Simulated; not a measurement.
**Carriers in InP (4H polytype, cell built by hand)**

Aim: where do the bands of InP (4H polytype, cell built by hand) have their extrema, how heavy are electrons and holes, and what Seebeck coefficient follows?

Main program and level: unnamed code; DFT r2SCAN, scalar-relativistic, plane waves, PAW; PAW set soft_1.

## (1) The structure

Symmetry: P6_3mc, No. 186, hexagonal system. The conventional cell has a = 4.150 Å, b = 4.150 Å, c = 13.554 Å, α = 90.00°, β = 90.00°, γ = 120.00°. Nearest to In lie 4 P at 2.54 Å. Nearest to P lie 4 In at 2.54 Å. Nearest to P lie 4 In at 2.54 Å. Farther neighbours are not listed.

## (2) A first look on a coarse mesh

A coarse mesh with broad smearing shows cheaply whether there is a gap and how far the cell is from rest. The later settings follow from it.

Contents of input.yaml:

```yaml
crystal:
  lattice:
    - [4.15, 0.0, 0.0]
    - [-2.075, 3.594005, 0.0]
    - [0.0, 0.0, 13.553843]
  atoms:
    - { symbol: In, position: [0.666667, 0.333333, 0.0] }
    - { symbol: In, position: [0.0, 0.0, 0.25] }
    - { symbol: In, position: [0.333333, 0.666667, 0.5] }
    - { symbol: In, position: [0.0, 0.0, 0.75] }
    - { symbol: P, position: [0.666667, 0.333333, 0.1875] }
    - { symbol: P, position: [0.0, 0.0, 0.4375] }
    - { symbol: P, position: [0.333333, 0.666667, 0.6875] }
    - { symbol: P, position: [0.0, 0.0, 0.9375] }
kpoints:
  mp_grid: { grid: [6, 6, 2] }
hamiltonian:
  xc: r2scan
  pseudopotentials: { kind: paw, paw: { folder: soft_1 } }
scf:
  occupations: { method: gaussian, width: 0.1 }
output:
  forces: true
  stress: true
  eigenvalues: true
```

Command:

```bash
dft run input.yaml --threads 4 --pin off --max-ram 10240MiB --backend cpu --events-out ev --progress --plain --runs-dir out
```

Numbers of over 12 decimals in the logs are rounded to 6 here.

What it wrote:

```text
Warning: the atoms were moved onto the symmetric positions of the space group found under crystal.symmetry.tolerance 1.0e-5 (fractional; no operation is sought that the atoms, as they stand in a round, miss by more than twice it, and no atom is moved by as much as it), and the run uses the moved positions. Before a round's move an operation carried an atom to 4.15e-6 Å from where it should land, the largest such dist [...]
Engine: dft, x86_64-unknown-linux-gnu
Pseudopotentials: kind: paw
Pseudopotential: In, paw, valence charge 13, recommended cutoff 500 eV (meta_gga), soft_1/In.paw
Pseudopotential: P, paw, valence charge 5, recommended cutoff 500 eV (meta_gga), soft_1/P.paw
Functional definition: r2SCAN
  parameter k0 = 0.174
  parameter k1 = 0.065
  parameter a1 = 4.9479
  exchange = r2scan_x(k0 = k0, k1 = k1, a1 = a1)
  correlation = r2scan_c
Crystal: 8 atoms, lattice volume = 202.157 Å³
Basis set: ecut = 500 eV, 5107 PW (Γ), exchange–correlation on 128×128×400 points (64 copies of the dense FFT grid, shifted against one another)
Bands: 44, of which v1, the nominal top of the filled ones, is band 36 counted from 1 (35 counted from 0)
Symmetry: 12 space group operations
Space group: P63mc (ITA 186), of the structure as read, at distance tolerance 5.9e-5 Å
k-points: 14 of 72
Non-local potential: In, projectors of the file, l = 0: 2, l = 1: 2, l = 2: 2, l = 3: 1
Non-local potential: P, projectors of the file, l = 0: 2, l = 1: 2, l = 2: 1
PAW form: soft (Blöchl's): semilocal exchange-correlation on the pseudo side does not see the compensation charge
PAW frozen core: In, regenerated for the run's functional (the file was generated under x = pbe(κ = 0.804, μ = 0.219515), c = pbe(β = 0.066725))
PAW frozen core: P, regenerated for the run's functional (the file was generated under x = pbe(κ = 0.804, μ = 0.219515), c = pbe(β = 0.066725))
PAW one-centre angular grid: In, 590 points (default); XC on 160 Gauss nodes
PAW one-centre angular grid: P, 302 points (default); XC on 160 Gauss nodes
Initial density: superposition of atomic densities (chi_scale 0.1, normalization cell, long waves kept (reshape's long-wave potential 0.00 eV rms))
Initial wavefunctions: pseudopotential atomic-orbital guess
Functional: x = r2scan, c = r2scan; τ floored in thin density (d = 2e-4 eV/Å³)
SCF iter   1: F=—  HF=-25487.498244 eV  |F-HF|=—  |Δ(HF+E_count)|=         —  Δρ=3.59e-2  dr2=3.32e0  dr2_τ=9.72e-2  ethr=3.10e-3  ⟨swp⟩=8.6  Hψ=2889  notcnv=0
preconditioner: auto → Resta (q_TF=auto, 2.297 Å⁻¹)  ε∞=3.6  [insulator: Δε(μ)=1.288 eV  Ē_g=13.812 eV  σ=0.100 eV  W_gap=1.00  n_scr=50 (ndim 8)  ℏωp=22.2 eV  f_vac=0.000  D(μ)=0.00/eV (n_scr^D=0)  ε∞_Penn≈3.6]
SCF iter   2: F=—  HF=-25487.098900 eV  |F-HF|=—  |Δ(HF+E_count)|=   3.99e-1  Δρ=2.02e-2  dr2=8.03e-1  dr2_τ=5.19e-3  ethr=3.10e-3  ⟨swp⟩=2.0  Hψ=912  notcnv=0  defer=41
SCF iter   3: F=—  HF=-25487.145543 eV  |F-HF|=—  |Δ(HF+E_count)|=   4.66e-2  Δρ=3.98e-3  dr2=4.00e-2  dr2_τ=9.86e-4  ethr=1.11e-3  ⟨swp⟩=2.4  Hψ=793  notcnv=0  defer=13
automatic band count: iteration 3 solves 42 bands in place of 44: the levels show a gap, and the empty bands left out lie too high to hold charge; the band table lists the bands solved (type scf.n_extra_bands for more)
SCF iter   4: F=—  HF=-25487.150578 eV  |F-HF|=—  |Δ(HF+E_count)|=   5.04e-3  Δρ=8.32e-4  dr2=2.30e-3  dr2_τ=5.52e-5  ethr=5.56e-5  ⟨swp⟩=2.2  Hψ=854  notcnv=0  defer=13
SCF iter   5: F=—  HF=-25487.151027 eV  |F-HF|=—  |Δ(HF+E_count)|=   4.49e-4  Δρ=3.01e-4  dr2=1.46e-4  dr2_τ=2.46e-6  ethr=3.20e-6  ⟨swp⟩=2.0  Hψ=1070  notcnv=0  defer=13
SCF iter   6: F=—  HF=-25487.151075 eV  |F-HF|=—  |Δ(HF+E_count)|=   4.84e-5  Δρ=3.93e-5  dr2=4.21e-6  dr2_τ=8.11e-8  ethr=2.03e-7  ⟨swp⟩=2.3  Hψ=1083  notcnv=0  defer=13
SCF iter   7: F=—  HF=-25487.151103 eV  |F-HF|=—  |Δ(HF+E_count)|=   2.75e-5  Δρ=7.18e-6  dr2=1.60e-7  dr2_τ=2.93e-9  ethr=5.84e-9  ⟨swp⟩=2.7  Hψ=1240  notcnv=0  defer=13
SCF iter   8: F=-25487.151103 eV  HF=-25487.151103 eV  |F-HF|=2.23e-8  |Δ(HF+E_count)|=   6.29e-8  Δρ=2.79e-6  dr2=3.28e-8  dr2_τ=5.82e-10  ethr=1.39e-10  ⟨swp⟩=10.9  Hψ=2884  notcnv=0
SCF 1 converged in 8 iterations: F = -25487.151103 eV  dr2 = 3.28e-8
  greatest PAW one-centre occupation: 0.981 electrons in one spin orbital (limit 2), on the In atom at site 2 (counted from 0), in its partial waves of l = 2
SCF converged after 8 iterations
Free energy (F): -25487.151103 eV
Harris-Foulkes:  -25487.151103 eV  (|F-HF|=2.23e-8)
Internal energy: -25487.151103 eV  (E = F + TS)
E sigma→0 (E₀):  -25487.151103 eV
Fermi energy:    7.414959 eV
--- Per-component energies (eV) ---
  E_band       = -246.735026
  E_kinetic    = 1150.126677
  E_local      = -5344.041994  (includes V_loc(G=0)·N_el)
  E_nonlocal   = 1436.954385
  E_hartree    = 2148.950651
  E_xc         = -797.779726
  E_vxc        = -638.333345  (∫ρ·V_xc dr)
  E_paw        = -19211.214338  (= ΣΔE_a)
  E_vpaw       = -1186.783035  (= ΣTr[D̂ρ^β])
  E_aug_tail   = -0.000324  (compensation charges beyond the density's cutoff)
  E_vtau       = 37.440023  (kinetic-family band-sum trace: ∫τ·v_τ [+ j·A + Jᵃ·Aᵃ] dr)
  E_ewald      = -4873.645262
  E_core_change = 3.498829  (= ΣΔE_core)
  E_smearing   = -0.000000  (= −TS)
  E_closure    = 0.000000  (closes the sum)
  Σ components = -25487.151103   (vs F -25487.151103, Δ=0.00e0)
--- Forces (eV/Å), atoms counted from 1 ---
  atom   1  In     0.00000000    -0.00000000    -0.02586445
  atom   2  In    -0.00000000     0.00000000     0.00862859
  atom   3  In    -0.00000000     0.00000000    -0.02586445
  atom   4  In     0.00000000    -0.00000000     0.00862859
  atom   5  P      0.00000000    -0.00000000     0.05494552
  atom   6  P      0.00000000    -0.00000000    -0.03769910
  atom   7  P     -0.00000000     0.00000000     0.05494552
  atom   8  P      0.00000000     0.00000000    -0.03769910
  max |Σ_I F_I| component: 2.11e-5 eV/Å
--- Stress (GPa, compression-positive) ---
        1.291607       0.000000      -0.000000
       -0.000000       1.291607       0.000000
       -0.000000       0.000000       1.569507
  P = ⅓ Tr σ = 1.3842 GPa (13.842 kbar)
--- Band table (eV; the first three rows and the last of 14) ---
  k-point 0: bands = [... 32 lower, 6.2612, 6.7767, 6.8221, 6.8221, 8.0020, 8.5190, 8.8473, 9.1432, ... 2 higher]
  k-point 1: bands = [... 32 lower, 6.6327, 6.6327, 6.6327, 6.6327, 8.6387, 8.6387, 8.9565, 8.9565, ... 2 higher]
  k-point 2: bands = [... 32 lower, 5.8516, 5.8738, 6.4663, 6.5450, 9.1791, 9.5338, 9.7290, 10.1746, ... 2 higher]
  k-point 13: bands = [... 32 lower, 4.7511, 4.7511, 4.9965, 4.9965, 9.6929, 9.6929, 10.6627, 10.6627, ... 2 higher]
```

It took 15 s on 4 threads of Intel Xeon at 2.50GHz (Skylake/Cascade Lake), shared host; peak memory 0.86 GiB; 40 s of CPU time.

This step gave:

```
free energy                         : -25487.1511 eV
pressure                            : 1.384 GPa
energy per atom                     : -3185.8939 eV
volume per atom                     : 25.27 Å³/atom
VBM k                               : 0, 0, 0
CBM k                               : 0, 0, 0
gap on the ground-state mesh        : 1.180 eV
direct gap on the ground-state mesh : 1.180 eV
```

Force by atom:

| atom | x (eV/Å) | y (eV/Å) | z (eV/Å) | size |
| --- | --- | --- | --- | --- |
| In1 | 0.0000 | 0.0000 | -0.0259 | 0.0259 |
| In2 | 0.0000 | 0.0000 | 0.0086 | 0.0086 |
| In3 | 0.0000 | 0.0000 | -0.0259 | 0.0259 |
| In4 | 0.0000 | 0.0000 | 0.0086 | 0.0086 |
| P5 | 0.0000 | 0.0000 | 0.0549 | 0.0549 |
| P6 | 0.0000 | 0.0000 | -0.0377 | 0.0377 |
| P7 | 0.0000 | 0.0000 | 0.0549 | 0.0549 |
| P8 | 0.0000 | 0.0000 | -0.0377 | 0.0377 |

The cell starts compressed (1.4 GPa), and the mesh shows a gap of 1.18 eV.

(Part 1 of 3 ends here.)

[Launcher and loader lines and one remark on files are left out of these logs.]

[Logs are printed without paths, hosts, clocks, repeated set-up lines and the standing remarks that a program may print on its own settings, such as how far it seeks lower states.]

[Hosts, paths, dates, database ids (printed as entryN), source tags and the programs' standing remarks are cut or masked in the printed files.]
